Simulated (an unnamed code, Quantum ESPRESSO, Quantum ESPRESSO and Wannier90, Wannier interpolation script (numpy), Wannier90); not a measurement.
# 2H PtSeTe monolayer: spin Hall conductivity from Wannier functions

How well does 2H PtSeTe monolayer turn a charge current into a spin current?

Method: PBE, plane waves, spinors with spin–orbit coupling; Wannier interpolation, in Quantum ESPRESSO and Wannier90.

This is a report of a sequence of runs, with most program output left out.

### 1. The starting structure

The cell holds 3 atoms: 1 Pt, 1 Se and 1 Te. Cell: a = 3.376 Å, b = 3.376 Å, c = 16.430 Å, α = 90.0°, β = 90.0°, γ = 120.0°. own sheet built from covalent radii, 13 A of vacuum; start for a relaxation. Vacuum lies along c.

 

### 2. Coarse relaxation

The built sheet is only a guess, so atoms and in-plane cell are relaxed first, cheaply: no spin–orbit coupling and a coarse mesh. The height of the cell is held.

Input file input.yaml:

```yaml
crystal:
  lattice:
    - [3.3761, 0.0, 0.0]
    - [-1.68805, 2.923788, 0.0]
    - [0.0, 0.0, 16.43]
  atoms:
    - { symbol: Pt, position: [0.0, 0.0, 0.50542513] }
    - { symbol: Se, position: [0.33333333, 0.66666667, 0.60155846] }
    - { symbol: Te, position: [0.33333333, 0.66666667, 0.39301641] }
kpoints:
  mp_grid: { grid: [6, 6, 1] }
scf:
  occupations: { method: fermi_dirac, width: 0.05 }
  max_iter: 100
hamiltonian:
  xc: pbe
relax:
  adjacent_minimum: "off"
  f_tol: 0.05
  max_steps: 40
  cell: { fix: [c, alpha, beta] }
```

Command:

```bash
dft run input.yaml --threads 4 --pin off --max-ram 10240MiB --backend cpu --events-out ev --progress --plain --runs-dir out
```

Run time: 16 s. Hardware: 4 threads of Arm Neoverse N1, shared host; peak memory 0.54 GiB.

The steps of the relaxation:

| step | energy less that of the first step (eV) | largest force component (eV/Å) | pressure (GPa) | volume (Å³) |
| --- | --- | --- | --- | --- |
| 1 | 0.0000 | 0.7190 | 4.43 | 162.18 |
| 2 | -0.2716 | 0.7880 | -0.50 | 178.78 |
| 3 | -0.4222 | 0.3440 | -0.01 | 191.15 |
| 4 | -0.4506 | 0.3106 | 0.22 | 198.70 |
| 5 | -0.4569 | 0.1952 | 0.10 | 200.28 |
| 6 | -0.4610 | 0.0091 | -0.06 | 200.44 |
| 7 | -0.4612 | 0.0014 | -0.02 | 199.95 |
| 8* | -0.4702 | 0.0030 | 0.08 | 199.95 |
| 9 | -0.4708 | 0.0156 | 0.04 | 201.52 |
| 10* | -0.4709 | 0.0156 | 0.04 | 201.52 |

Relaxation steps marked * repeat the geometry before them on a plane-wave basis chosen anew for their cell, so energy and pressure can jump there.

Forces are held to the 6 operations that the run works with; a distortion that breaks them can't arise in this run.

```
cell as run  before  after   change
      a (Å)   3.376  3.763  +11.5 %
      b (Å)   3.376  3.763  +11.5 %
```

The atoms that moved most (Å, along periodic axes as changes of fractional coordinates times the final cell, across vacuum about the mean position):

```
atom     dx     dy      dz  length
 Te3  0.000  0.000   0.222   0.222
 Se2  0.000  0.000  -0.172   0.172
 Pt1  0.000  0.000  -0.049   0.049
```

The relaxed structure:

```xyz
3
Lattice="3.7633 0.0000 0.0000 -1.8817 3.2591 0.0000 0.0000 0.0000 16.4300" Properties=species:S:1:pos:R:3
Pt    0.0000    0.0000    8.2549
Se    0.0000    2.1728    9.7111
Te    0.0000    2.1728    6.6790
```

### 3. Relaxation

A finer mesh and a tighter force limit finish the relaxation; a new start also renews the basis for the changed cell.

Input file input.yaml:

```yaml
crystal:
  lattice:
    - [3.7633259166, 0.0, 0.0]
    - [-1.8816629583, 3.2591358465, 0.0]
    - [0.0, 0.0, 16.43]
  atoms:
    - { symbol: Pt, position: [0.0, 0.0, 0.502428145] }
    - { symbol: Se, position: [0.3333333333, 0.6666666667, 0.5910608545] }
    - { symbol: Te, position: [0.3333333333, 0.6666666667, 0.4065110006] }
kpoints:
  mp_grid: { grid: [7, 7, 1] }
scf:
  occupations: { method: fermi_dirac, width: 0.05 }
  max_iter: 100
hamiltonian:
  xc: pbe
relax:
  adjacent_minimum: "off"
  f_tol: 0.01
  max_steps: 60
  cell: { fix: [c, alpha, beta] }
```

The job ended after 11 s (4 threads; peak memory 0.55 GiB).

Relaxation path:

```csv
step,energy less that of the first step (eV),largest force component (eV/Å),pressure (GPa),volume (Å³)
1,0.0000,0.1352,0.00,201.52
2,-0.0025,0.1508,0.34,203.97
3,-0.0045,0.0540,-0.05,205.89
4,-0.0048,0.0129,0.01,205.57
5,-0.0048,0.0022,0.00,205.63
6*,-0.0051,0.0021,0.00,205.63
```

Relaxation steps marked * repeat the geometry before them on a plane-wave basis chosen anew for their cell, so energy and pressure can jump there.

Forces are held to the 6 operations that the run works with; a distortion that breaks them can't arise in this run.

| cell as run | before | after | change |
| --- | --- | --- | --- |
| a (Å) | 3.763 | 3.801 | +1.0 % |
| b (Å) | 3.763 | 3.801 | +1.0 % |

The atoms that moved most (Å, along periodic axes as changes of fractional coordinates times the final cell, across vacuum about the mean position):

```
atom     dx     dy      dz  length
 Te3  0.000  0.000   0.039   0.039
 Se2  0.000  0.000  -0.021   0.021
 Pt1  0.000  0.000  -0.017   0.017
```

Final coordinates:

```xyz
3
Lattice="3.8015 0.0000 0.0000 -1.9007 3.2922 0.0000 0.0000 0.0000 16.4300" Properties=species:S:1:pos:R:3
Pt    0.0000    0.0000    8.2375
Se    0.0000    2.1948    9.6899
Te    0.0000    2.1948    6.7175
```

The relaxations use PAW potentials, the runs below norm-conserving ones.

### 4. SCF on spinors

A spin Hall current needs spin–orbit coupling here, so the states are spinors from the start. The run fixes the density and the energy scale for the windows of the Wannier step.

Input file scf.in:

```
&control
  calculation = 'scf', prefix = 'w', outdir = './tmp', pseudo_dir = './pseudo'
/
&system
  ibrav = 0, nat = 3, ntyp = 3
  ecutwfc = 73
  occupations = 'smearing', smearing = 'fd', degauss = 0.003675
  nbnd = 59
  noncolin = .true., lspinorb = .true.
/
&electrons
  conv_thr = 1e-09, mixing_beta = 0.4, mixing_mode = 'plain', electron_maxstep = 100
/
CELL_PARAMETERS angstrom
 3.80149706 -0.00000000 0.00000000
 -1.90074853 3.29219303 0.00000000
 0.00000000 0.00000000 16.43000000
ATOMIC_SPECIES
 Pt 1.0 Pt.upf
 Se 1.0 Se.upf
 Te 1.0 Te.upf
ATOMIC_POSITIONS crystal
 Pt -0.00000000 -0.00000000 0.50137142
 Se 0.33333333 0.66666667 0.58977100
 Te 0.33333333 0.66666667 0.40885758
K_POINTS automatic
 6 6 1 0 0 0
```

Command:

```bash
OMP_NUM_THREADS=1 mpirun -n 4 pw.x -nk 4 -in scf.in > scf.out
```

Numbers from this step:

```
Fermi energy : 1.619 eV
```

The run, held to time reversal, converged; its Fermi energy lies at 1.62 eV on this program's zero.

### 5. States along a path

A path that lies mostly off the mesh serves as the test of the interpolation.

Input file bands.in:

```
&control
  calculation = 'bands', prefix = 'w', outdir = './tmp', pseudo_dir = './pseudo', verbosity = 'low'
/
&system
  ibrav = 0, nat = 3, ntyp = 3
  ecutwfc = 73
  occupations = 'smearing', smearing = 'fd', degauss = 0.003675
  nbnd = 59
  noncolin = .true., lspinorb = .true.
/
&electrons
  conv_thr = 1e-09, mixing_beta = 0.4, mixing_mode = 'plain', electron_maxstep = 100, diago_full_acc = .true.
/
CELL_PARAMETERS angstrom
 3.80149706 -0.00000000 0.00000000
 -1.90074853 3.29219303 0.00000000
 0.00000000 0.00000000 16.43000000
ATOMIC_SPECIES
 Pt 1.0 Pt.upf
 Se 1.0 Se.upf
 Te 1.0 Te.upf
ATOMIC_POSITIONS crystal
 Pt -0.00000000 -0.00000000 0.50137142
 Se 0.33333333 0.66666667 0.58977100
 Te 0.33333333 0.66666667 0.40885758
K_POINTS crystal_b
4
 0.00000000 0.00000000 0.00000000 10
 0.50000000 -0.00000000 0.00000000 10
 0.33333333 0.33333333 0.00000000 10
 0.00000000 0.00000000 0.00000000 10
```

Command:

```bash
OMP_NUM_THREADS=1 mpirun -n 4 pw.x -nk 4 -in bands.in > bands.out
```

### 6. Non-self-consistent run

This interface needs every point of a uniform mesh, without symmetry, and many empty states for the outer window.

Input file nscf.in:

```
&control
  calculation = 'nscf', prefix = 'w', outdir = './tmp', pseudo_dir = './pseudo', verbosity = 'low'
/
&system
  ibrav = 0, nat = 3, ntyp = 3
  ecutwfc = 73
  occupations = 'smearing', smearing = 'fd', degauss = 0.003675
  nbnd = 122
  noncolin = .true., lspinorb = .true.
  nosym = .true., noinv = .true.
/
&electrons
  conv_thr = 1e-09, mixing_beta = 0.4, mixing_mode = 'plain', electron_maxstep = 100, diago_full_acc = .true.
/
CELL_PARAMETERS angstrom
 3.80149706 -0.00000000 0.00000000
 -1.90074853 3.29219303 0.00000000
 0.00000000 0.00000000 16.43000000
ATOMIC_SPECIES
 Pt 1.0 Pt.upf
 Se 1.0 Se.upf
 Te 1.0 Te.upf
ATOMIC_POSITIONS crystal
 Pt -0.00000000 -0.00000000 0.50137142
 Se 0.33333333 0.66666667 0.58977100
 Te 0.33333333 0.66666667 0.40885758
K_POINTS crystal
16
 0.0000000000 0.0000000000 0.0000000000 0.06250000
 0.0000000000 0.2500000000 0.0000000000 0.06250000
 0.0000000000 0.5000000000 0.0000000000 0.06250000
 ... (the rest of the uniform mesh)
```

Command:

```bash
OMP_NUM_THREADS=1 mpirun -n 4 pw.x -nk 4 -in nscf.in > nscf.out
```

### 7. Overlaps, projections and spin matrices

Overlaps between neighbouring points give spreads and the position operator; the spin matrices serve the spin current.

Input file pw2wan.in:

```
&inputpp
  outdir = './tmp', prefix = 'w', seedname = 'w'
  write_mmn = .true., write_amn = .true., write_spn = .true., spn_formatted = .true.
/
```

Command:

```bash
OMP_NUM_THREADS=1 mpirun -n 4 pw2wannier90.x -in pw2wan.in > pw2wannier90.out
```

### 8. Wannier90

The subspace is chosen for smoothness across the zone with the frozen states kept; with no localisation steps the functions are the projections of the trial orbitals on that subspace.

Input file w.win:

```
num_wann = 28
num_bands = 94
exclude_bands = 1-28
dis_win_max = 19.18
dis_froz_max = 3.91
dis_num_iter = 100
dis_conv_tol = 1e-7
dis_mix_ratio = 0.8
num_iter = 0
conv_tol = 1e-6
conv_window = 4
num_print_cycles = 50
guiding_centres = true
spinors = true
spn_formatted = true
write_u_matrices = true
begin projections
f=-0.000000,-0.000000,0.501371:s;d
f=0.333333,0.666667,0.589771:s;p
f=0.333333,0.666667,0.408858:s;p
end projections
begin unit_cell_cart
ang
 3.80149706 -0.00000000 0.00000000
 -1.90074853 3.29219303 0.00000000
 0.00000000 0.00000000 16.43000000
end unit_cell_cart
begin atoms_frac
Pt -0.00000000 -0.00000000 0.50137142
Se 0.33333333 0.66666667 0.58977100
Te 0.33333333 0.66666667 0.40885758
end atoms_frac
mp_grid = 4 4 1
begin kpoints
 0.0000000000 0.0000000000 0.0000000000
 0.0000000000 0.2500000000 0.0000000000
 0.0000000000 0.5000000000 0.0000000000
 ... (the rest of the uniform mesh)
end kpoints
```

Command:

```bash
OMP_NUM_THREADS=1 mpirun -n 4 wannier90.x w > wannier90.out
```

Wannier90's subspace iteration was stopped at its cap, which is common practice; the check of the interpolation is the first test of the model.

Read from the output:

* gauge-invariant spread: 33.17 Å²
* diagonal spread: 0.05633 Å²
* off-diagonal spread: 12.62 Å²
* total spread: 45.84 Å²

### 9. Check of the interpolation

Before any sum the model is held against the path.

Input file w.win:

```
(the same file with)
geninterp = true
```

Command:

```bash
OMP_NUM_THREADS=1 postw90.x w > geninterp.out
```

Wannier model against the run's bands. The electronic bands at the labelled points (eV, zero at the Fermi level; # counts the bands kept):

```
  point    #15    #16    #17    #18    #19   #20   #21   #22
      Γ   0.23   0.23   0.40   0.40   0.91  0.91  1.42  1.42
halfway  -1.00  -0.93  -0.48  -0.46   0.06  0.12  1.07  1.11
      M  -2.25  -2.25  -1.66  -1.66   1.05  1.05  1.32  1.32
halfway  -2.52  -2.41  -1.64  -1.07   0.61  0.64  1.16  1.24
      K  -2.83  -2.78  -1.54  -0.82   0.14  0.28  1.17  1.34
halfway  -1.38  -1.15  -0.89  -0.67  -0.11  0.10  1.01  1.13
      Γ   0.23   0.23   0.40   0.40   0.91  0.91  1.42  1.42
```

The same for DFT:

```
point    #15    #16    #17    #18   #19   #20   #21   #22
    Γ   0.23   0.23   0.40   0.40  0.91  0.91  1.42  1.42
    M  -2.25  -2.25  -1.66  -1.66  1.05  1.05  1.32  1.32
    K  -2.84  -2.79  -1.54  -0.83  0.17  0.29  1.18  1.34
    Γ   0.23   0.23   0.40   0.40  0.91  0.91  1.42  1.42
```

This step gave:

| Quantity | Value |
| --- | --- |
| miss along the path near the Fermi energy, r.m.s. | 0.0248 eV |
| miss along the path near the Fermi energy, largest | 0.1034 eV |

### 10. Berry-phase sums

Now the model is summed over the zone. Several meshes show the convergence; the finer ones use the symmetry of the state to skip equivalent points.

A script takes Wannier90's subspace and gauge as they are, with no iterations of its own, and reads the exact spin matrices. Pairs of states closer than 0.02 eV are damped in the spin and orbital sums (the key broadening serves the optics alone). Meshes are rounded to multiples of the Wannier mesh, and the results are averaged over the point group, which imposes its zeros and equalities. The cell holds 16.4 Å along the normal, vacuum included. Logs give S/cm of that cell; tables and results give the sheet's conductance, and components with a current or field along the normal have no meaning.

Input file berry.in:

```
seed = w
model = wannier90
reduce_mesh = true
fermi_energy = 1.61940
temperature = 100
threads = 4
electrons = 22
meshes = 48 48 1  108 108 1  160 160 1
outer_window = -13.01 19.18
frozen_window = -13.01 3.91
broadening = 0.2
plane = -0.5 -0.5 -0.0  1 0 0  0 1 0
plane_points = 61
node_window = 0.2
node_mesh = 14
```

Command:

```bash
python berry.py berry.in
```

Elapsed: 9.2 s, on 4 threads; peak memory 0.14 GiB; 23 s of CPU time.

Counting electrons on the dense mesh moves the Fermi energy by +49 meV from the typed one; the mesh and smearing of the self-consistent run and the miss of the model all enter. All sums of the script use the moved value.

The model follows the run's bands within 1.5 eV of the Fermi energy to 25 meV r.m.s. and 103 meV at worst, inside the 50 and 400 meV that were set as limits.

On the meshes from coarse to fine the spin Hall component z:xy at 100 K reads 0.391, 0.296 and 0.300 (hbar/e) e²/h. The last step changes it by about 2 %.

T = 100 K, mesh [160, 160, 1]. The spin Hall conductivity, z:xy by shift of the Fermi energy, zero at the neutral filling:

shift of the Fermi energy (eV), spin Hall conductivity, z:xy ((hbar/e) e²/h) and a bar from the least value:
```
    -1.50       0.42 #####
    -1.40       0.37 #####
    -1.35       0.32 ####
    -1.25       0.25 ###
    -1.20       0.20 ###
    -1.10       0.14 ##
    -1.00       0.10 ##
    -0.95       0.09 #
    -0.85       0.08 #
    -0.75       0.16 ##
    -0.70       0.16 ##
    -0.60       0.04 #
    -0.55       0.05 #
    -0.45       0.17 ##
    -0.35       0.37 #####
    -0.30       0.46 ######
    -0.20       0.73 #########
    -0.10       0.81 ##########
    -0.05       0.60 #######
     0.00       0.30 ####
     0.05       0.38 #####
     0.10       0.52 ######
     0.20       0.84 ##########
     0.30       0.58 #######
     0.35       0.53 ######
     0.45       0.62 #######
     0.55       0.69 ########
     0.60       0.75 #########
     0.70       1.02 ############
     0.75       1.18 ##############
     0.85       1.66 ###################
     0.95       2.15 #########################
     1.00       2.62 ##############################
     1.10       2.55 #############################
     1.20       0.58 #######
     1.25       0.17 ##
     1.35      -0.02 
     1.40      -0.04 
     1.50      -0.04
```

The orbital current is built from atom-centred L of all projected shells; its size, and at times its sign, hang on that choice and on the model.

T = 100 K, mesh [160, 160, 1]. The orbital Hall conductivity, z:xy by shift of the Fermi energy, zero at the neutral filling:

shift of the Fermi energy (eV), orbital Hall conductivity, z:xy ((hbar/e) e²/h) and a bar:
```
    -1.50       1.10 #####
    -1.40       0.97 ####
    -1.35       0.92 ####
    -1.25       0.90 ####
    -1.20       0.95 ####
    -1.10       0.85 ####
    -1.00       0.77 ###
    -0.95       0.74 ###
    -0.85       0.75 ###
    -0.75       1.09 #####
    -0.70       1.65 ########
    -0.60       2.21 ###########
    -0.55       2.29 ###########
    -0.45       2.37 ############
    -0.35       2.49 ############
    -0.30       2.54 #############
    -0.20       2.50 ############
    -0.10       2.69 #############
    -0.05       2.92 ###############
     0.00       3.14 ################
     0.05       3.34 #################
     0.10       3.37 #################
     0.20       3.07 ###############
     0.30       2.88 ##############
     0.35       2.76 ##############
     0.45       3.09 ###############
     0.55       3.42 #################
     0.60       3.59 ##################
     0.70       3.91 ####################
     0.75       4.07 #####################
     0.85       4.24 #####################
     0.95       4.54 #######################
     1.00       5.90 ##############################
     1.10       3.16 ################
     1.20       1.18 ######
     1.25       0.46 ##
     1.35       0.14 
     1.40       0.11 
     1.50       0.11
```

Sign(Ω) log10(1 + |Ω|/Å²), Ω along z of the filled states over k along [1.0, 0.0, 0.0] and k along [0.0, 1.0, 0.0].

Ten even steps from '_' (-1.35) to '@' (1.35), each cell a mean:
```
==++++********************++++====----------::----------====
====++++++**************++++++====--------::::::----------==
--====++++++++++++++++++++++++====--------::::::::----------
----====++++========================------::::::::::--------
------==++++++==++==----======++++====------::::::::::::::--
::----==++**++====**++==**##**++++++++==------::------::::::
------==++++==::--++##**++++++--::==++++==------------------
------==++****==--##%%%%++--==++----****++====--------------
------==++****++==--**%%==--==****====++++++++====----------
========++**==----::##@@##++====##==::----==++++============
========++++++::--####@@##++==++====::__--**++++============
++++++++++++====--**@@##++++==++==::__::::**##======++++++++
++++++++++++====++****##++::++++==::__::##****++--==++++++++
**********++++========++++----++**++..--**++==----==++******
**************++++==----****==++**==....::**++----==++******
******************++====++##**======--::==**##++====++******
######******##******++========--::--++==--++++==--==++****##
**##############******++++====++++++****++==++======++******
********##########******++++++++++++++++++++++++====++++****
**********########********++++========================++++**
++**********######********++++======--------------======++++
++++**********##**********++++====--------------------====++
```
Columns: k along [1.0, 0.0, 0.0] from -0.5 to 0.5; rows upwards: k along [0.0, 1.0, 0.0] from -0.5 to 0.5.

### 11. Summary of results

* spin Hall conductivity z:xy (spin:current,field) at 100 K: 0.3 (hbar/e) e²/h
* orbital Hall conductivity z:xy at 100 K, atom-centred L of all projected shells: 3.14 (hbar/e) e²/h
* Wannier functions: 28, miss along the path 25 meV r.m.s. near the Fermi energy

**Reading.** The spin Hall conductivity z:xy is 0.3 (hbar/e) e²/h. In doubt: the spin Hall value (on the coarsest mesh the averaging over the point group removed a part that isn't small against it). The curvature is concentrated in small spots (up to 420 Å² on the map), which is why the sums need dense meshes. Only the intrinsic part is computed; wherever there are carriers, scattering adds side-jump and skew parts of either sign.

[Logs and program files are shortened in this print: banners, set-up blocks, solver, clock and traceback lines can be left out without a mark of their own.]

[Logs are printed without paths, hosts, clocks, repeated set-up lines and the standing remarks that a program may print on its own settings, such as how far it seeks lower states.]

[Hosts, paths, dates, database ids (printed as entryN), source tags and the programs' standing remarks are cut or masked in the printed files.]

[Where a cell is said to come from a database of computed structures, the database is the Materials Project.]

[Lattice constants of own cells that a recipe calls measured were typed without a cited source.]

[This study's Quantum ESPRESSO runs used version 7.5.]
